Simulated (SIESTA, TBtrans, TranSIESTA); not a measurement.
# 4 layers of Au in Nb(100), on the host's in-plane sites: electron transport

A study of how the conductance of 4 layers of Au in Nb(100), on the host's in-plane sites changes with the level of theory. The current runs along the third cell vector; the first and last atoms are layers of the leads.

Calculated with SIESTA 5.4.2, TranSIESTA 5.4.2 and TBtrans 5.4.2; PBE, numerical atomic orbitals (DZP), PseudoDojo norm-conserving files converted to PSML; other levels are named step by step, in the first sound run; inputs show where later runs differ.

## 1. Set-up

The cell holds 16 atoms: 12 Nb and 4 Au. Cell: a = 3.320 Å, b = 3.320 Å, c = 26.499 Å, α = 90.0°, β = 90.0°, γ = 90.0°. Regions: left electrode layer, 4 atoms (4 Nb); scattering region, 8 atoms (4 Nb and 4 Au); right electrode layer, 4 atoms (4 Nb). The structure's axis is c.

As a file:

```xyz
16
Lattice="3.3200 0.0000 0.0000 0.0000 3.3200 0.0000 0.0000 0.0000 26.4986" Properties=species:S:1:pos:R:3 pbc="T T T"
Nb    0.0000    0.0000    0.8300
Nb    1.6600    1.6600    2.4900
Nb    0.0000    0.0000    4.1500
Nb    1.6600    1.6600    5.8100
Nb    0.0000    0.0000    7.4700
Nb    1.6600    1.6600    9.1300
Au    0.0000    0.0000   10.7823
Au    1.6600    1.6600   12.4270
Au    0.0000    0.0000   14.0716
Au    1.6600    1.6600   15.7163
Nb    0.0000    0.0000   17.3686
Nb    1.6600    1.6600   19.0286
Nb    0.0000    0.0000   20.6886
Nb    1.6600    1.6600   22.3486
Nb    0.0000    0.0000   24.0086
Nb    1.6600    1.6600   25.6686
```

## 2. Bulk run of the lead

First the electrode alone: a periodic run of one principal layer, saved for the self-energies. Its Fermi level is the reference for all that follows.

Contents of ELEC.fdf:

```
SystemLabel ELEC
NumberOfAtoms 4
NumberOfSpecies 2
%block ChemicalSpeciesLabel
  1 41 Nb
  2 79 Au
%endblock ChemicalSpeciesLabel
LatticeConstant 1.0 Ang
%block LatticeVectors
  3.320000 0.000000 0.000000
  0.000000 3.320000 0.000000
  0.000000 0.000000 6.640000
%endblock LatticeVectors
AtomicCoordinatesFormat Ang
%block AtomicCoordinatesAndAtomicSpecies
  0.000000 0.000000 0.830000 1
  1.660000 1.660000 2.490000 1
  0.000000 0.000000 4.150000 1
  1.660000 1.660000 5.810000 1
%endblock AtomicCoordinatesAndAtomicSpecies
XC.Functional GGA
XC.Authors PBE
PAO.BasisSize DZP
PAO.EnergyShift 0.01 Ry
PAO.SplitNorm 0.15
Mesh.Cutoff 300 Ry
ElectronicTemperature 300 K
Spin non-polarized
MaxSCFIterations 200
SCF.MustConverge true
SCF.DM.Tolerance 0.0001
SCF.H.Tolerance 0.001 eV
SCF.Mixer.Method Pulay
SCF.Mixer.Weight 0.05
SCF.Mixer.History 10
WriteMullikenPop 1
%block kgrid.MonkhorstPack
  8 0 0 0.0
  0 8 0 0.0
  0 0 14 0.0
%endblock kgrid.MonkhorstPack
Diag.ParallelOverK true
TS.HS.Save true
TS.DE.Save true
```

On the command line:

```sh
> OMP_NUM_THREADS=1 mpirun -n 4 siesta ELEC.fdf > dzp.lead.out
```

The log of the run:

```text
[set-up: chosen lines alone; mixer, timer, moment and ruler lines and repeats of a warning are left out throughout]
                           *  WELCOME TO SIESTA  *
reinit: Reading from file ELEC.fdf
reinit: System Label: ELEC
Semicore shell(s) with  8 electrons included in the valence for Nb
Semicore shell(s) with  8 electrons included in the valence for Au
%block PAO.Basis                 # Define Basis set
# WARNING: This information might be incomplete!
Nb                    5                    # Species label, number of l-shells
 n=4   0   1                         # n, l, Nzeta
   3.051
   1.000
 n=5   0   2                         # n, l, Nzeta
   7.969      5.996
   1.000      1.000
 n=4   1   1                         # n, l, Nzeta
   3.497
   1.000
 n=5   1   1                         # n, l, Nzeta
   7.969
   1.000
 n=4   2   2                         # n, l, Nzeta
   6.142      4.248
   1.000      1.000
Au                    5                    # Species label, number of l-shells
 n=5   0   1                         # n, l, Nzeta
   2.437
   1.000
 n=6   0   2                         # n, l, Nzeta
   6.130      4.444
   1.000      1.000
 n=5   1   1                         # n, l, Nzeta
   2.867
   1.000
 n=6   1   1                         # n, l, Nzeta
   6.130
   1.000
 n=5   2   2                         # n, l, Nzeta
   4.668      3.122
   1.000      1.000
%endblock PAO.Basis
siesta: System type = bulk
initatomlists: Number of atoms, orbitals, and projectors:      4    76    72
redata: Spin configuration                          = none
redata: Mesh Cutoff                                 =   300.0000 Ry
redata: Max. number of SCF Iter                     =      200
Total number of electrons:    52.000000
siesta: k-grid: Number of k-points = 488
Attempting to read DM from file... Failed...
InitMesh: MESH = 36 x 36 x 72 = 93312
InitMesh: Mesh cutoff (required, used) =   300.000   324.961 Ry
[...]
iscf     Eharris(eV)        E_KS(eV)     FreeEng(eV)     dDmax    Ef(eV) dHmax(eV)
   scf:    1    -6754.070639    -6773.081475    -6773.093481  0.526254 -3.114716  5.686285
   scf:    2    -6774.182425    -6773.636657    -6773.648415  0.037986 -3.201738  5.223705
   scf:    3    -6778.350774    -6776.643032    -6776.654713  0.345090 -4.168446  0.108841
   scf:    4    -6776.640636    -6776.643887    -6776.656097  0.016405 -4.121318  0.179171
   scf:    5    -6776.647323    -6776.646011    -6776.658096  0.006923 -4.192911  0.007949
   scf:    6    -6776.646003    -6776.646008    -6776.658097  0.000390 -4.187787  0.004258
   scf:    7    -6776.646025    -6776.646017    -6776.658099  0.000296 -4.189107  0.000331
mix: Pulay -- inversion failed, > SVD [rank/size] 3 / 6
   scf:    8    -6776.646017    -6776.646017    -6776.658099  0.000004 -4.189087  0.000284
SCF Convergence by DM+H criterion
max |DM_out - DM_in|         :     0.0000039908
max |H_out - H_in|      (eV) :     0.0002842324
SCF cycle converged after 8 iterations
[...]
siesta: E_KS(eV) =            -6776.6460
[...]
Max    0.000000    constrained
[...]
siesta: Final energy (eV):
siesta:  Band Struct. =   -1416.635031
siesta:       Kinetic =    1967.028169
siesta:       Hartree =     814.526539
siesta:         Edftu =       0.000000
siesta:       Eso     =       0.000000
siesta:    Ext. field =       0.000000
siesta:         Exch. =   -1319.480680
siesta:         Corr. =     -99.450600
siesta:     Bulk bias =       0.000000
siesta:   Exch.-corr. =   -1418.931280
siesta:  Ion-electron =   -3940.577686
siesta:       Ion-ion =   -4198.691760
siesta:       Ekinion =       0.000000
siesta: D3 dispersion =       0.000000
siesta:         Total =   -6776.646017
siesta:         Fermi =      -4.189087
[...]
WARNING: BASIS_ENTHALPY and BASIS_HARRIS_ENTHALPY files are deprecated. They will be removed in future releases.
[...]
Mulliken Atomic Populations:
Atom #   charge [q] valence [e]  Species
     1     0.000000   13.000000  Nb
     2    -0.000000   13.000000  Nb
     3     0.000000   13.000000  Nb
     4    -0.000000   13.000000  Nb
--------------------
 Total     0.000000
[...]
Job completed
Job completed
```

It took 11 s on 4 MPI ranks of Arm Neoverse V2, shared host; peak memory 0.76 GiB.

This step gave:

- free energy: -6776.6581 eV
- Fermi energy: -4.189 eV
- orbitals: 76
- largest coupling past the next principal layer: 0 eV

SIESTA lists orbital radii in bohr. The longest on the lead's atoms, 7.97 bohr, is 4.22 Å, so two such orbitals overlap up to 8.43 Å; the nearest atoms of layers two apart are 8.63 Å apart. The projectors of the pseudopotentials let the Hamiltonian reach a little farther than the overlap.

A principal layer may touch only the next one. The stored Hamiltonian has no element past the next layer.

## 3. Self-consistent junction, 0 V, case PBE, DZP

This step: PBE, numerical atomic orbitals (DZP), PseudoDojo norm-conserving files converted to PSML; open system by non-equilibrium Green functions (TranSIESTA 5.4.2).

Now the junction itself. A periodic cycle gives a start, then the density is found from Green functions with open boundaries, summed on a complex contour that starts below the deepest valence shell.

Contents of DEV.fdf:

```
SystemLabel DEV
NumberOfAtoms 16
NumberOfSpecies 2
%block ChemicalSpeciesLabel
  1 41 Nb
  2 79 Au
%endblock ChemicalSpeciesLabel
LatticeConstant 1.0 Ang
%block LatticeVectors
  3.320000 0.000000 0.000000
  0.000000 3.320000 0.000000
  0.000000 0.000000 26.498578
%endblock LatticeVectors
AtomicCoordinatesFormat Ang
%block AtomicCoordinatesAndAtomicSpecies
  0.000000 0.000000 0.830000 1
  1.660000 1.660000 2.490000 1
  0.000000 0.000000 4.150000 1
  1.660000 1.660000 5.810000 1
  0.000000 0.000000 7.470000 1
  1.660000 1.660000 9.130000 1
  0.000000 0.000000 10.782322 2
  1.660000 1.660000 12.426967 2
  0.000000 0.000000 14.071611 2
  1.660000 1.660000 15.716255 2
  0.000000 0.000000 17.368578 1
  1.660000 1.660000 19.028578 1
  0.000000 0.000000 20.688578 1
  1.660000 1.660000 22.348578 1
  0.000000 0.000000 24.008578 1
  1.660000 1.660000 25.668578 1
%endblock AtomicCoordinatesAndAtomicSpecies
XC.Functional GGA
XC.Authors PBE
PAO.BasisSize DZP
PAO.EnergyShift 0.01 Ry
PAO.SplitNorm 0.15
Mesh.Cutoff 300 Ry
ElectronicTemperature 300 K
Spin non-polarized
MaxSCFIterations 200
SCF.MustConverge true
SCF.DM.Tolerance 0.002
SCF.H.Tolerance 0.03 eV
TS.SCF.DM.Tolerance 0.0001
TS.SCF.H.Tolerance 2.205e-04 Ry
SCF.Mixer.Method Pulay
SCF.Mixer.Weight 0.05
SCF.Mixer.History 10
WriteMullikenPop 1
%block kgrid.MonkhorstPack
  8 0 0 0.0
  0 8 0 0.0
  0 0 2 0.0
%endblock kgrid.MonkhorstPack
%block TS.Elecs
  Left
  Right
%endblock TS.Elecs
%block TS.Elec.Left
  HS ELEC.TSHS
  DM-init bulk
  chemical-potential Left
  semi-inf-direction -A3
  electrode-position 1
  bulk true
  Eta 0.0001 eV
  Out-of-core true
  tbt.Out-of-core false
%endblock TS.Elec.Left
%block TS.Elec.Right
  HS ELEC.TSHS
  DM-init bulk
  chemical-potential Right
  semi-inf-direction +A3
  electrode-position end -1
  bulk true
  Eta 0.0001 eV
  Out-of-core true
  tbt.Out-of-core false
%endblock TS.Elec.Right
%block TS.ChemPots
  Left
  Right
%endblock TS.ChemPots
%block TS.ChemPot.Left
  mu V/2
  contour.eq
    begin
      C-Left
      T-Left
    end
%endblock TS.ChemPot.Left
%block TS.Contour.C-Left
  part circle
  from -130.0 eV + V/2 to -10 kT + V/2
  points 40
  method g-legendre
%endblock TS.Contour.C-Left
%block TS.Contour.T-Left
  part tail
  from prev to inf
  points 10
  method g-fermi
%endblock TS.Contour.T-Left
%block TS.ChemPot.Right
  mu -V/2
  contour.eq
    begin
      C-Right
      T-Right
    end
%endblock TS.ChemPot.Right
%block TS.Contour.C-Right
  part circle
  from -130.0 eV - V/2 to -10 kT - V/2
  points 40
  method g-legendre
%endblock TS.Contour.C-Right
%block TS.Contour.T-Right
  part tail
  from prev to inf
  points 10
  method g-fermi
%endblock TS.Contour.T-Right
TS.Elecs.Neglect.Principal true
TS.Contours.Eq.Pole 2.5 eV
%block TS.Contours.nEq
  neq
%endblock TS.Contours.nEq
%block TS.Contour.nEq.neq
  part line
  from -|V|/2 - 5 kT to |V|/2 + 5 kT
  delta 0.02 eV
  method mid-rule
%endblock TS.Contour.nEq.neq
Diag.ParallelOverK true
SaveElectrostaticPotential true
DM.UseSaveDM true
SolutionMethod transiesta
TS.Voltage 0 eV
TS.SCF.dQ.Converge false
TS.Contours.nEq.Eta 0.005 eV
```

On the command line:

```sh
> OMP_NUM_THREADS=1 mpirun -n 4 siesta DEV.fdf > dzp.scf0.out
```

The log of the run:

```text
[set-up: chosen lines alone; mixer, timer, moment and ruler lines and repeats of a warning are left out throughout]
                           *  WELCOME TO SIESTA  *
reinit: Reading from file DEV.fdf
reinit: System Label: DEV
Semicore shell(s) with  8 electrons included in the valence for Nb
Semicore shell(s) with  8 electrons included in the valence for Au
# WARNING: This information might be incomplete!
siesta: System type = bulk
initatomlists: Number of atoms, orbitals, and projectors:     16   304   316
redata: Spin configuration                          = none
redata: Mesh Cutoff                                 =   300.0000 Ry
redata: Max. number of SCF Iter                     =      200
Total number of electrons:   232.000000
siesta: k-grid: Number of k-points = 77
Electrode: Left has very few k-points in the semi-infinite direction, at least 20 is recommended.
ts: Voltage                                         =    0.0000 Volts
ts: Electronic temperature                          =  300.000000 K
ts: Solution method                                 =    BTD
ts:           >> Electrodes <<
ts: >> Left
ts:   Semi-infinite direction for electrode         = negative wrt. E3
ts:   Chemical shift                                =    0.000000 eV
ts:   Electronic temperature                        =  300.000000 K
ts:   Bulk H, S in electrode region                 =    T
ts: >> Right
ts:   Semi-infinite direction for electrode         = positive wrt. E3
ts:   Chemical shift                                =    0.000000 eV
ts:   Electronic temperature                        =  300.000000 K
ts:   Bulk H, S in electrode region                 =    T
ts:            >> Residual contour <<
ts:    Number of poles                              =   16
ts:          >> Equilibrium contour <<
 Left principal cell is perfect!
 Right principal cell is perfect!
Attempting to read DM, EDM from TSDE file... Failed...
Attempting to read DM from file... Failed...
transiesta: Initialization run using siesta
InitMesh: MESH = 36 x 36 x 288 = 373248
InitMesh: Mesh cutoff (required, used) =   300.000   324.961 Ry
[...]
iscf     Eharris(eV)        E_KS(eV)     FreeEng(eV)     dDmax    Ef(eV) dHmax(eV)
   scf:    1   -29837.089988   -34265.617486   -34265.663346  1.270780 -1.546463603.966702
   scf:    2    59346.498675    -9098.293405    -9098.313633 21.433994-13.483851**********
   scf:    3   -43773.600441   -35434.596712   -35434.638119 16.815460 -3.540969398.370850
   scf:    4   -36250.745356   -36406.026630   -36406.061286  3.667346 -3.059651 55.057592
   scf:    5   -35715.980192   -36231.715017   -36231.763284  0.362169 -3.953932191.065464
   scf:    6   -36180.353221   -36405.137784   -36405.175213  0.374197 -2.996446 72.015433
   scf:    7   -35519.102590   -36068.663884   -36068.695193  0.968877 -2.226271262.635782
   scf:    8   -36551.486689   -36361.984994   -36362.017590  0.231887 -3.154060134.439597
   scf:    9   -36063.486555   -36374.073673   -36374.125608  0.310638 -4.134038100.864937
   scf:   10   -34723.658987   -35719.885343   -35719.915373  0.324736 -5.295550340.708612
   scf:   11   -36677.904275   -36413.214826   -36413.258896  0.284716 -4.429386 76.658851
   scf:   12   -36429.845041   -36453.170836   -36453.200632  0.106817 -4.105737 20.194297
[... 43 further cycles ...]
ts-scf:   27   -42043.145292   -42043.488836   -42043.488836  0.014879 -4.365971  0.982200
ts-q:         D        E1        C1        E2        C2         dQ
ts-q:   126.262    50.250     1.738    50.250     1.738 -0.120E-01
ts-scf:   28   -42044.466441   -42043.964500   -42043.964500  0.004209 -4.365971  0.115481
ts-q:   126.269    50.250     1.739    50.250     1.742 -0.454E-03
ts-scf:   29   -42044.075632   -42044.015008   -42044.015008  0.002804 -4.365971  0.201233
ts-q:   126.261    50.250     1.739    50.250     1.738 -0.120E-01
ts-scf:   30   -42043.596064   -42043.812177   -42043.812177  0.002789 -4.365971  0.131609
ts-q:   126.263    50.250     1.740    50.250     1.739 -0.835E-02
ts-scf:   31   -42043.904605   -42043.856581   -42043.856581  0.000598 -4.365971  0.061106
ts-q:   126.264    50.250     1.739    50.250     1.740 -0.680E-02
ts-scf:   32   -42043.938011   -42043.896537   -42043.896537  0.000734 -4.365971  0.008178
ts-q:   126.264    50.250     1.739    50.250     1.740 -0.585E-02
ts-scf:   33   -42043.943396   -42043.919494   -42043.919494  0.000938 -4.365971  0.029948
ts-q:   126.263    50.250     1.740    50.250     1.739 -0.819E-02
ts-scf:   34   -42043.868322   -42043.895135   -42043.895135  0.000625 -4.365971  0.048230
ts-q:   126.264    50.250     1.740    50.250     1.739 -0.673E-02
ts-scf:   35   -42043.937959   -42043.915829   -42043.915829  0.000477 -4.365971  0.003781
ts-q:   126.264    50.250     1.740    50.250     1.739 -0.669E-02
ts-scf:   36   -42043.908543   -42043.912162   -42043.912162  0.000121 -4.365971  0.002004
ts-q:   126.264    50.250     1.740    50.250     1.739 -0.685E-02
ts-scf:   37   -42043.900844   -42043.906583   -42043.906583  0.000117 -4.365971  0.001686
ts-q:   126.264    50.250     1.740    50.250     1.740 -0.682E-02
ts-scf:   38   -42043.908248   -42043.907402   -42043.907402  0.000020 -4.365971  0.001062
SCF Convergence by DM+H criterion
max |DM_out - DM_in|         :     0.0000199930
max |H_out - H_in|      (eV) :     0.0010623049
     Q(TS) - Q(dev)          :    -0.0068195239
SCF cycle converged after 38 iterations
[...]
siesta: E_KS(eV) =           -36456.4117
[...]
Max    1.129132    constrained
[...]
Max    0.430473    constrained
[...]
transiesta: Charge distribution, target =    232.00000
Total charge                  [Q]  :    231.99318
Device                        [D]  :    126.26388
Left                          [E1] :    50.25029
Left                 / device [C1] :     1.73951
Right                         [E2] :    50.25029
Right                / device [C2] :     1.73950
Other                         [O]  :      1.74971
Excess charge                [dQ]  : -6.81952E-03
[...]
siesta: Final energy (eV):
siesta:  Band Struct. =   -7056.133174
siesta:       Kinetic =   10503.919303
siesta:       Hartree =   11403.564021
siesta:         Edftu =       0.000000
siesta:       Eso     =       0.000000
siesta:    Ext. field =       0.000000
siesta:         Exch. =   -6623.865406
siesta:         Corr. =    -463.329256
siesta:     Bulk bias =       0.000000
siesta:   Exch.-corr. =   -7087.194661
siesta:  Ion-electron =  -35121.441424
siesta:       Ion-ion =  -16155.258983
siesta:       Ekinion =       0.000000
siesta: D3 dispersion =       0.000000
siesta:         Total =  -36456.411744
ts:         E-dN  =       0.000000
ts:     Band Stru =   -4235.194693
ts:       Kinetic =    6587.771958
ts:      Ion-elec =  -36792.789738
ts:         Total =  -42043.907402
siesta:         Fermi =      -4.365971
siesta: Atomic forces (eV/Ang):
siesta:      1   -0.000000   -0.000000   -0.000000
siesta:      2   -0.000001    0.000002   -0.104057
siesta:      3   -0.000021    0.000055   -0.280877
siesta:      4    0.000023   -0.000044    1.127979
siesta:      5   -0.000000   -0.000012   -0.091659
siesta:      6   -0.000000    0.000000   -0.430351
siesta:      7   -0.000000   -0.000001   -0.297370
siesta:      8   -0.000000    0.000000   -0.049619
siesta:      9   -0.000000    0.000000    0.049565
siesta:     10   -0.000000   -0.000001    0.297171
siesta:     11   -0.000000    0.000000    0.430473
siesta:     12   -0.000000   -0.000012    0.091824
siesta:     13    0.000023   -0.000044   -1.129132
siesta:     14   -0.000021    0.000055    0.281739
siesta:     15   -0.000001    0.000002    0.104155
siesta:     16   -0.000000   -0.000000    0.000156
siesta: ----------------------------------------
siesta:    Tot   -0.000000    0.000000   -0.000003
[...]
WARNING: BASIS_ENTHALPY and BASIS_HARRIS_ENTHALPY files are deprecated. They will be removed in future releases.
[...]
Mulliken Atomic Populations:
Atom #   charge [q] valence [e]  Species
     1     0.000028   12.999972  Nb
     2     0.000801   12.999199  Nb
     3     0.001696   12.998304  Nb
     4     0.002578   12.997422  Nb
     5     0.127574   12.872426  Nb
     6    -0.326346   13.326346  Nb
     7     0.227922   18.772078  Au
     8    -0.030829   19.030829  Au
     9    -0.030829   19.030829  Au
    10     0.227911   18.772089  Au
    11    -0.326356   13.326356  Nb
    12     0.127565   12.872435  Nb
    13     0.002587   12.997413  Nb
    14     0.001689   12.998311  Nb
    15     0.000801   12.999199  Nb
    16     0.000028   12.999972  Nb
--------------------
 Total     0.006820
[...]
Job completed
Job completed
```

Wall time 4.8 min (4 MPI ranks); peak memory 1.1 GiB.

Numbers from this step:

* orbitals: 304
* excess charge of the open region: -0.00682 e

The open region is not held to a fixed charge; it ends 0.0068 electron under neutrality, which is small.

(Continued in part 2 of 3.)

[Logs are printed without paths, hosts, clocks, repeated set-up lines and the standing remarks that a program may print on its own settings, such as how far it seeks lower states.]

[Hosts, paths, dates, database ids (printed as entryN), source tags and the programs' standing remarks are cut or masked in the printed files.]

[The hand estimate by Mott's formula is printed only where it lies within 25 % of the full integral.]
